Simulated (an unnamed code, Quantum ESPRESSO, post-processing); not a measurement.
# 1T-MgBr2, layer by layer, part 5 of 7

Wanted: polarisability and band edges of 1T-MgBr2, layer by layer.

Quantum ESPRESSO 7.5; plane-wave DFT, LDA, GBRV ultrasoft pseudopotentials; geometry by the unnamed code with PAW datasets.

So far. Step 7 (Bands along a path, 1 layer: no field): Along this path the valence top lies at Γ and the conduction bottom at Γ. Step 13 (Electrostatic potential, 2 layers): The slope in the vacuum is 0.100 eV/Å for an applied 0.10 V/Å, as it should be.

### Step 14. Band structure, 2 layers: no field

The input, n2.f0.bands.in:

```
&control
  prefix = 'n2.f0.bands'
  outdir = './out'
  pseudo_dir = './pseudo'
  calculation = 'bands'
  tefield = .true.
  dipfield = .true.
/
&system
  ibrav = 0
  nat = 6
  ntyp = 2
  ecutwfc = 40
  ecutrho = 200
  occupations = 'smearing'
  smearing = 'fd'
  degauss = 0.004
  edir = 3
  emaxpos = 0.97
  eopreg = 0.04
  eamp = 0.0
  nbnd = 28
/
&electrons
  conv_thr = 1e-07
  mixing_beta = 0.4
  electron_maxstep = 120
  mixing_mode = 'local-TF'
/
ATOMIC_SPECIES
  Br  79.9040  br_lda_v1.4.uspp.F.UPF
  Mg  24.3050  mg_lda_v1.4.uspp.F.UPF
CELL_PARAMETERS angstrom
  3.82200404649682 0.00000000000000 0.00000000000000
  -1.91100202324841 3.30995259763317 0.00000000000000
  0.00000000000000 0.00000000000000 25.25242472600000
ATOMIC_POSITIONS crystal
  Br  0.666666666667 0.333333333333 0.315264805390
  Mg  -0.000000000000 -0.000000000000 0.375316150438
  Br  0.333333333333 0.666666666667 0.435183316010
  Br  0.666666666667 0.333333333333 0.564816682661
  Mg  0.000000000000 0.000000000000 0.624683849666
  Br  0.333333333333 0.666666666667 0.684735195836
K_POINTS crystal_b
4
  0.0000000000 0.0000000000 0.0000000000 12
  0.5000000000 0.0000000000 0.0000000000 12
  0.3333333333 0.3333333333 0.0000000000 12
  0.0000000000 0.0000000000 0.0000000000 1
```

The run is started by

```sh
cp -r out/n2.f0.save out/n2.f0.bands.save
cp out/n2.f0.xml out/n2.f0.bands.xml
OMP_NUM_THREADS=1 mpirun -n 4 pw.x -nk 4 -in n2.f0.bands.in > n2.f0.bands.out
```

What it wrote:

```text
[banner, memory and clock lines left out]
Program PWSCF v.7.5 starts

          URL

     Presently no symmetry can be used with electric field

     Atomic positions and unit cell read from directory:
     ./out/n2.f0.bands.save/

     G-vector sticks info

     bravais-lattice index     =            0
     lattice parameter (alat)  =       7.2225  a.u.
     unit-cell volume          =    2155.8205 (a.u.)^3
     number of atoms/cell      =            6
     number of atomic types    =            2
     number of electrons       =        48.00
     number of Kohn-Sham states=           28
     kinetic-energy cutoff     =      40.0000  Ry
     charge density cutoff     =     200.0000  Ry
     Exchange-correlation=  SLA  PZ   NOGX NOGC
                           (   1   1   0   0   0   0   0)

     celldm(1)=   7.222541  celldm(2)=   0.000000  celldm(3)=   0.000000
     celldm(4)=   0.000000  celldm(5)=   0.000000  celldm(6)=   0.000000

     crystal axes: (cart. coord. in units of alat)
               a(1) = (   1.000000   0.000000   0.000000 )
               a(2) = (  -0.500000   0.866025   0.000000 )
               a(3) = (   0.000000   0.000000   6.607116 )

     reciprocal axes: (cart. coord. in units 2 pi/alat)
               b(1) = (  1.000000  0.577350 -0.000000 )
               b(2) = (  0.000000  1.154701  0.000000 )
               b(3) = (  0.000000 -0.000000  0.151352 )

     PseudoPot. # 1 for Br read from file:
     ./pseudo/br_lda_v1.4.uspp.F.UPF
     Pseudo is Ultrasoft + core correction, Zval =  7.0
     Generated by new atomic code, or converted to UPF format
     Using radial grid of  879 points,  6 beta functions with:
                l(1) =   0
                l(2) =   0
                l(3) =   1
                l(4) =   1
                l(5) =   2
                l(6) =   2
     Q(r) pseudized with  8 coefficients,  rinner =    1.100   1.100   1.100
                                                       1.100   1.100

     PseudoPot. # 2 for Mg read from file:
     ./pseudo/mg_lda_v1.4.uspp.F.UPF
     Pseudo is Ultrasoft, Zval = 10.0
     Generated by new atomic code, or converted to UPF format
     Using radial grid of  821 points,  7 beta functions with:
                l(1) =   0
                l(2) =   0
                l(3) =   0
                l(4) =   1
                l(5) =   1
                l(6) =   2
                l(7) =   2
     Q(r) pseudized with  8 coefficients,  rinner =    1.200   1.200   1.200
                                                       1.200   1.200

     atomic species   valence    mass     pseudopotential
     Br                7.00    79.90400     Br( 1.00)
     Mg               10.00    24.30500     Mg( 1.00)

     No symmetry found

   Cartesian axes

     site n.     atom                  positions (alat units)
         1        Br     tau(   1) = (   0.5000000   0.2886751   2.0829912  )
         2        Mg     tau(   2) = (   0.0000000   0.0000000   2.4797574  )
         3        Br     tau(   3) = (  -0.0000000   0.5773503   2.8753067  )
         4        Br     tau(   4) = (   0.5000000   0.2886751   3.7318094  )
         5        Mg     tau(   5) = (   0.0000000   0.0000000   4.1273588  )
         6        Br     tau(   6) = (  -0.0000000   0.5773503   4.5241250  )

     number of k points=    37  Fermi-Dirac smearing, width (Ry)=  0.0040
                       cart. coord. in units 2pi/alat
        k(    1) = (   0.0000000   0.0000000   0.0000000), wk =   0.0540541
        k(    2) = (   0.0416667   0.0240563   0.0000000), wk =   0.0540541
        k(    3) = (   0.0833333   0.0481125   0.0000000), wk =   0.0540541
        k(    4) = (   0.1250000   0.0721688   0.0000000), wk =   0.0540541
        k(    5) = (   0.1666667   0.0962250   0.0000000), wk =   0.0540541
        k(    6) = (   0.2083333   0.1202813   0.0000000), wk =   0.0540541
        k(    7) = (   0.2500000   0.1443376   0.0000000), wk =   0.0540541
        k(    8) = (   0.2916667   0.1683938   0.0000000), wk =   0.0540541
        k(    9) = (   0.3333333   0.1924501   0.0000000), wk =   0.0540541
        k(   10) = (   0.3750000   0.2165064   0.0000000), wk =   0.0540541
        k(   11) = (   0.4166667   0.2405626   0.0000000), wk =   0.0540541
        k(   12) = (   0.4583333   0.2646189   0.0000000), wk =   0.0540541
        k(   13) = (   0.5000000   0.2886751   0.0000000), wk =   0.0540541
        k(   14) = (   0.4861111   0.3127314   0.0000000), wk =   0.0540541
        k(   15) = (   0.4722222   0.3367877   0.0000000), wk =   0.0540541
        k(   16) = (   0.4583333   0.3608439   0.0000000), wk =   0.0540541
        k(   17) = (   0.4444444   0.3849002   0.0000000), wk =   0.0540541
        k(   18) = (   0.4305556   0.4089564   0.0000000), wk =   0.0540541
        k(   19) = (   0.4166667   0.4330127   0.0000000), wk =   0.0540541
        k(   20) = (   0.4027778   0.4570690   0.0000000), wk =   0.0540541
        k(   21) = (   0.3888889   0.4811252   0.0000000), wk =   0.0540541
        k(   22) = (   0.3750000   0.5051815   0.0000000), wk =   0.0540541
        k(   23) = (   0.3611111   0.5292377   0.0000000), wk =   0.0540541
        k(   24) = (   0.3472222   0.5532940   0.0000000), wk =   0.0540541
        k(   25) = (   0.3333333   0.5773503   0.0000000), wk =   0.0540541
        k(   26) = (   0.3055556   0.5292377   0.0000000), wk =   0.0540541
        k(   27) = (   0.2777778   0.4811252   0.0000000), wk =   0.0540541
        k(   28) = (   0.2500000   0.4330127   0.0000000), wk =   0.0540541
        k(   29) = (   0.2222222   0.3849002   0.0000000), wk =   0.0540541
        k(   30) = (   0.1944444   0.3367877   0.0000000), wk =   0.0540541
        k(   31) = (   0.1666667   0.2886751   0.0000000), wk =   0.0540541
        k(   32) = (   0.1388889   0.2405626   0.0000000), wk =   0.0540541
        k(   33) = (   0.1111111   0.1924501   0.0000000), wk =   0.0540541
        k(   34) = (   0.0833333   0.1443376   0.0000000), wk =   0.0540541
        k(   35) = (   0.0555556   0.0962250   0.0000000), wk =   0.0540541
        k(   36) = (   0.0277778   0.0481125   0.0000000), wk =   0.0540541
        k(   37) = (   0.0000000   0.0000000   0.0000000), wk =   0.0540541

     Dense  grid:   102983 G-vectors     FFT dimensions: (  36,  36, 216)

     Smooth grid:    73855 G-vectors     FFT dimensions: (  30,  30, 200)

     The potential is recalculated from file :
     ./out/n2.f0.bands.save/charge-density

     negative rho (up, down):  6.550E-05 0.000E+00

     Adding external electric field

     Computed dipole along edir(3) :
        Dipole                0.0000 Ry au,          0.0001 Debye
[...]
-15.7628 -15.7333 -15.6188 -15.5991  -6.1130  -6.0758  -5.5978  -5.4099
    -4.1024  -3.8181  -3.7627  -3.7338  -3.3001  -3.2609  -3.1527  -3.0512
     2.5447   2.6282   3.7465   3.8989

          k = 0.4861 0.3127 0.0000 (  9220 PWs)   bands (ev):

   -76.1056 -76.1055 -43.5381 -43.5380 -43.5357 -43.5356 -43.5340 -43.5339
   -15.7615 -15.7321 -15.6183 -15.5987  -6.1078  -6.0712  -5.5933  -5.4054
    -4.1023  -3.8502  -3.7611  -3.7559  -3.3034  -3.2526  -3.1585  -3.0664
     2.5692   2.6515   3.7721   3.9287

          k = 0.4722 0.3368 0.0000 (  9214 PWs)   bands (ev):

   -76.1056 -76.1055 -43.5380 -43.5380 -43.5357 -43.5356 -43.5340 -43.5339
   -15.7575 -15.7286 -15.6169 -15.5979  -6.0923  -6.0573  -5.5796  -5.3919
    -4.1040  -3.9233  -3.8337  -3.7580  -3.3147  -3.2366  -3.1728  -3.1076
     2.6403   2.7180   3.8470   4.0162

          k = 0.4583 0.3608 0.0000 (  9188 PWs)   bands (ev):

   -76.1056 -76.1055 -43.5380 -43.5379 -43.5358 -43.5357 -43.5340 -43.5339
   -15.7509 -15.7229 -15.6148 -15.5966  -6.0666  -6.0344  -5.5571  -5.3697
    -4.1181  -4.0239  -3.9278  -3.7815  -3.3343  -3.2435  -3.1887  -3.1497
     2.7508   2.8178   3.9664   4.1558

          k = 0.4444 0.3849 0.0000 (  9196 PWs)   bands (ev):

   -76.1056 -76.1055 -43.5380 -43.5379 -43.5359 -43.5358 -43.5340 -43.5339
   -15.7420 -15.7152 -15.6120 -15.5951  -6.0309  -6.0030  -5.5261  -5.3389
    -4.1796  -4.1455  -3.9987  -3.8314  -3.3564  -3.3120  -3.2023  -3.1520
     2.8899   2.9356   4.1220   4.3386

          k = 0.4306 0.4090 0.0000 (  9218 PWs)   bands (ev):

   -76.1056 -76.1055 -43.5379 -43.5378 -43.5360 -43.5359 -43.5340 -43.5339
   -15.7310 -15.7057 -15.6090 -15.5937  -5.9857  -5.9637  -5.4872  -5.3003
    -4.3048  -4.2811  -4.0255  -3.9092  -3.4076  -3.3724  -3.2145  -3.1406
     3.0450   3.0534   4.3018   4.5517

          k = 0.4167 0.4330 0.0000 (  9226 PWs)   bands (ev):

   -76.1056 -76.1055 -43.5378 -43.5377 -43.5362 -43.5361 -43.5340 -43.5339
   -15.7182 -15.6948 -15.6061 -15.5927  -5.9316  -5.9176  -5.4412  -5.2546
    -4.4574  -4.4236  -4.0446  -4.0101  -3.5005  -3.3790  -3.2267  -3.1315
     3.1551   3.2037   4.4865   4.7753

          k = 0.4028 0.4571 0.0000 (  9226 PWs)   bands (ev):

   -76.1056 -76.1055 -43.5377 -43.5376 -43.5363 -43.5362 -43.5340 -43.5339
   -15.7041 -15.6828 -15.6038 -15.5926  -5.8693  -5.8663  -5.3896  -5.2032
    -4.6170  -4.5656  -4.1251  -4.0807  -3.5704  -3.3793  -3.2388  -3.1273
     3.2308   3.3547   4.6528   4.9712

          k = 0.3889 0.4811 0.0000 (  9226 PWs)   bands (ev):

   -76.1056 -76.1055 -43.5376 -43.5375 -43.5365 -43.5364 -43.5340 -43.5339
   -15.6890 -15.6704 -15.6023 -15.5937  -5.8122  -5.8003  -5.3347  -5.1479
    -4.7737  -4.6996  -4.2440  -4.1429  -3.6044  -3.3799  -3.2476  -3.1288
     3.2786   3.4893   4.7856   5.0633

          k = 0.3750 0.5052 0.0000 (  9228 PWs)   bands (ev):

   -76.1056 -76.1055 -43.5375 -43.5374 -43.5366 -43.5366 -43.5340 -43.5339
   -15.6736 -15.6580 -15.6023 -15.5965  -5.7593  -5.7271  -5.2801  -5.0925
    -4.9200  -4.8177  -4.3565  -4.2229  -3.6043  -3.3895  -3.2478  -3.1362
     3.3027   3.6002   4.8829   5.0416

          k = 0.3611 0.5292 0.0000 (  9211 PWs)   bands (ev):

   -76.1056 -76.1055 -43.5374 -43.5373 -43.5368 -43.5367 -43.5340 -43.5339
   -15.6584 -15.6464 -15.6040 -15.6012  -5.7135  -5.6549  -5.2316  -5.0556
    -5.0342  -4.9107  -4.4515  -4.3023  -3.5804  -3.4130  -3.2366  -3.1494
     3.3107   3.6812   4.9457   4.9931

          k = 0.3472 0.5533 0.0000 (  9197 PWs)   bands (ev):

   -76.1056 -76.1055 -43.5373 -43.5372 -43.5370 -43.5369 -43.5340 -43.5339
   -15.6448 -15.6374 -15.6073 -15.6069  -5.6824  -5.5954  -5.1970  -5.1442
    -5.0040  -4.9697  -4.5165  -4.3611  -3.5420  -3.4494  -3.2166  -3.1683
     3.3104   3.7283   4.9645   4.9740

          k = 0.3333 0.5774 0.0000 (  9207 PWs)   bands (ev):

   -76.1056 -76.1055 -43.5371 -43.5371 -43.5370 -43.5370 -43.5340 -43.5339
   -15.6357 -15.6357 -15.6101 -15.6099  -5.6719  -5.5708  -5.1826  -5.1826
    -4.9902  -4.9902  -4.5397  -4.3830  -3.4951  -3.4951  -3.1921  -3.1920
     3.3090   3.7426   4.9688   4.9688

          k = 0.3056 0.5292 0.0000 (  9205 PWs)   bands (ev):

   -76.1056 -76.1055 -43.5373 -43.5373 -43.5368 -43.5367 -43.5340 -43.5339
   -15.6634 -15.6503 -15.6022 -15.5984  -5.6978  -5.6373  -5.2141  -5.0949
    -5.0086  -4.9234  -4.4593  -4.3039  -3.6033  -3.3968  -3.2445  -3.1396
     3.3230   3.7061   4.8825   5.0507

          k = 0.2778 0.4811 0.0000 (  9201 PWs)   bands (ev):

   -76.1056 -76.1055 -43.5375 -43.5374 -43.5366 -43.5365 -43.5340 -43.5339
   -15.7134 -15.6911 -15.5986 -15.5857  -5.7225  -5.7134  -5.2633  -5.1007
    -4.8473  -4.7751  -4.2789  -4.1243  -3.7109  -3.3790  -3.2224  -3.0933
     3.3760   3.6468   4.7547   5.1147

          k = 0.2500 0.4330 0.0000 (  9211 PWs)   bands (ev):

   -76.1056 -76.1055 -43.5375 -43.5374 -43.5363 -43.5362 -43.5340 -43.5340
   -15.7803 -15.7491 -15.6064 -15.5834  -5.7301  -5.7015  -5.2643  -5.1010
    -4.6269  -4.6234  -4.0658  -3.9058  -3.7717  -3.4413  -3.1198  -3.0605
     3.4680   3.6066   4.6419   5.0458

          k = 0.2222 0.3849 0.0000 (  9209 PWs)   bands (ev):

   -76.1056 -76.1055 -43.5373 -43.5372 -43.5360 -43.5359 -43.5341 -43.5340
   -15.8609 -15.8211 -15.6265 -15.5932  -5.6844  -5.6347  -5.1937  -5.0292
    -4.5332  -4.4122  -3.8715  -3.7099  -3.6813  -3.4803  -3.0441  -3.0173
     3.5792   3.5928   4.5731   4.9075

          k = 0.1944 0.3368 0.0000 (  9193 PWs)   bands (ev):

   -76.1056 -76.1055 -43.5371 -43.5370 -43.5357 -43.5357 -43.5342 -43.5341
   -15.9508 -15.9033 -15.6576 -15.6143  -5.5944  -5.5568  -5.0444  -4.8781
    -4.4743  -4.2355  -3.7080  -3.5251  -3.5182  -3.4041  -3.0425  -2.9296
     3.5923   3.6657   4.5533   4.7646

          k = 0.1667 0.2887 0.0000 (  9197 PWs)   bands (ev):

   -76.1057 -76.1056 -43.5367 -43.5366 -43.5355 -43.5354 -43.5342 -43.5342
   -16.0445 -15.9902 -15.6967 -15.6442  -5.5221  -5.4930  -4.8177  -4.6516
    -4.3586  -4.0831  -3.5387  -3.4191  -3.3239  -3.2111  -3.0470  -2.8609
     3.5703   3.6274   4.5419   4.6489

          k = 0.1389 0.2406 0.0000 (  9191 PWs)   bands (ev):

   -76.1057 -76.1056 -43.5363 -43.5362 -43.5353 -43.5352 -43.5343 -43.5342
   -16.1361 -16.0762 -15.7399 -15.6792  -5.5535  -5.4173  -4.5286  -4.3618
    -4.1336  -3.9053  -3.3819  -3.2952  -3.1668  -3.0280  -3.0253  -2.8115
     3.3702   3.4698   4.5299   4.5893

          k = 0.1111 0.1925 0.0000 (  9233 PWs)   bands (ev):

   -76.1057 -76.1056 -43.5359 -43.5358 -43.5352 -43.5351 -43.5344 -43.5343
   -16.2199 -16.1553 -15.7828 -15.7153  -5.6254  -5.3860  -4.2074  -4.0287
    -3.8195  -3.6669  -3.2655  -3.1696  -3.0959  -2.9240  -2.8763  -2.7788
     2.9766   3.2574   4.3274   4.4247

          k = 0.0833 0.1443 0.0000 (  9249 PWs)   bands (ev):

   -76.1057 -76.1056 -43.5355 -43.5354 -43.5350 -43.5349 -43.5345 -43.5344
   -16.2906 -16.2226 -15.8213 -15.7483  -5.7053  -5.3900  -3.8992  -3.6817
    -3.4707  -3.3850  -3.1982  -3.0609  -3.0202  -2.8135  -2.7696  -2.7513
     2.5460   2.9651   3.9396   4.0070

          k = 0.0556 0.0962 0.0000 (  9247 PWs)   bands (ev):

   -76.1057 -76.1056 -43.5352 -43.5351 -43.5350 -43.5349 -43.5345 -43.5344
   -16.3442 -16.2737 -15.8516 -15.7747  -5.7728  -5.4091  -3.6688  -3.3603
    -3.1774  -3.1243  -3.1226  -2.9686  -2.9004  -2.7472  -2.7353  -2.6857
     2.1455   2.6610   3.5524   3.6046

          k = 0.0278 0.0481 0.0000 (  9255 PWs)   bands (ev):

   -76.1057 -76.1056 -43.5350 -43.5349 -43.5349 -43.5348 -43.5346 -43.5345
   -16.3775 -16.3056 -15.8709 -15.7917  -5.8168  -5.4268  -3.5581  -3.1139
    -3.0387  -3.0204  -2.9912  -2.8766  -2.7289  -2.7182  -2.6951  -2.6519
     1.8497   2.4264   3.2698   3.3159

          k = 0.0000 0.0000 0.0000 (  9307 PWs)   bands (ev):

   -76.1057 -76.1056 -43.5349 -43.5349 -43.5348 -43.5348 -43.5346 -43.5345
   -16.3888 -16.3165 -15.8776 -15.7976  -5.8320  -5.4337  -3.5308  -3.0097
    -3.0097  -2.9637  -2.9637  -2.8537  -2.6853  -2.6853  -2.6448  -2.6448
     1.7383   2.3372   3.1658   3.2103

     XML data file, pseudopotentials, collected wavefunctions

[key lines of the parts left out:]
Dipole field          0.0000 Ry au,
```

This step gave:

| Item | Value |
| --- | --- |
| dipole along the normal | 2.08e-5 e·Å |
| valence top, on the run's zero | -2.645 eV |
| conduction bottom, on the run's zero | 1.738 eV |
| gap by band count | 4.383 eV |

Band numbers count within the set of bands kept for display. The electronic bands at the labelled points (eV, zero at the highest filled level of the SCF mesh; v1 is the highest filled band, c1 the lowest empty one):

| point | v4 | v3 | v2 | v1 | c1 | c2 | c3 | c4 |
| --- | --- | --- | --- | --- | --- | --- | --- | --- |
| Γ | -0.04 | -0.04 | 0.00 | 0.00 | 4.38 | 4.98 | 5.81 | 5.86 |
| halfway | -0.54 | -0.27 | -0.22 | -0.19 | 5.79 | 5.98 | 6.52 | 6.78 |
| M | -0.66 | -0.62 | -0.51 | -0.41 | 5.19 | 5.27 | 6.39 | 6.54 |
| halfway | -0.86 | -0.73 | -0.58 | -0.49 | 5.80 | 5.85 | 7.13 | 7.42 |
| K | -0.85 | -0.85 | -0.55 | -0.55 | 5.95 | 6.39 | 7.61 | 7.61 |
| halfway | -0.68 | -0.57 | -0.40 | -0.22 | 6.22 | 6.27 | 7.19 | 7.29 |
| Γ | -0.04 | -0.04 | 0.00 | 0.00 | 4.38 | 4.98 | 5.81 | 5.86 |

Along this path the valence top lies at Γ and the conduction bottom at Γ.

### Step 15. Polarisability from the dipole between 0 and 0.1 V/A, 2 layers

Numbers from this step:

- polarisability a cell: 8.841 Å³
- sheet polarisability 4πα/A: 8.782 Å

Table of change of the potential energy, second field less first by z:

| z (Å) | change of the potential energy, second field less first (eV) |
| --- | --- |
| 0.0 | -0.411 |
| 0.5 | -0.773 |
| 1.0 | -0.723 |
| 1.5 | -0.673 |
| 2.0 | -0.623 |
| 2.5 | -0.573 |
| 3.0 | -0.523 |
| 3.5 | -0.473 |
| 4.0 | -0.423 |
| 4.5 | -0.373 |
| 5.0 | -0.323 |
| 5.5 | -0.274 |
| 6.0 | -0.226 |
| 6.5 | -0.184 |
| 7.0 | -0.152 |
| 7.5 | -0.135 |
| 8.0 | -0.128 |
| 8.5 | -0.122 |
| 9.0 | -0.113 |
| 9.5 | -0.0960 |
| 10.0 | -0.0795 |
| 10.5 | -0.0708 |
| 11.0 | -0.0653 |
| 11.5 | -0.0567 |
| 12.0 | -0.0386 |
| 12.5 | -0.00855 |
| 13.0 | 0.0245 |
| 13.5 | 0.0490 |
| 14.0 | 0.0614 |
| 14.5 | 0.0678 |
| 15.0 | 0.0739 |
| 15.5 | 0.0868 |
| 16.0 | 0.105 |
| 16.5 | 0.119 |
| 17.0 | 0.125 |
| 17.5 | 0.131 |
| 18.0 | 0.142 |
| 18.5 | 0.167 |
| 19.0 | 0.205 |
| 19.5 | 0.251 |
| 20.0 | 0.299 |
| 20.5 | 0.349 |
| 21.0 | 0.399 |
| 21.5 | 0.449 |
| 22.0 | 0.499 |
| 22.5 | 0.549 |
| 23.0 | 0.599 |
| 23.5 | 0.649 |
| 24.0 | 0.699 |
| 24.5 | 0.697 |
| 25.0 | -0.0248 |

(Part 5 of 7 ends here.)

[Logs are printed without paths, hosts, clocks, repeated set-up lines and the standing remarks that a program may print on its own settings, such as how far it seeks lower states.]

[Hosts, paths, dates, database ids (printed as entryN), source tags and the programs' standing remarks are cut or masked in the printed files.]

[Maps of the electrostatic potential energy from the unnamed code leave out the sawtooth potential of an applied field or a dipole correction, so their vacuum need not be flat; planar profiles and work functions include it.]
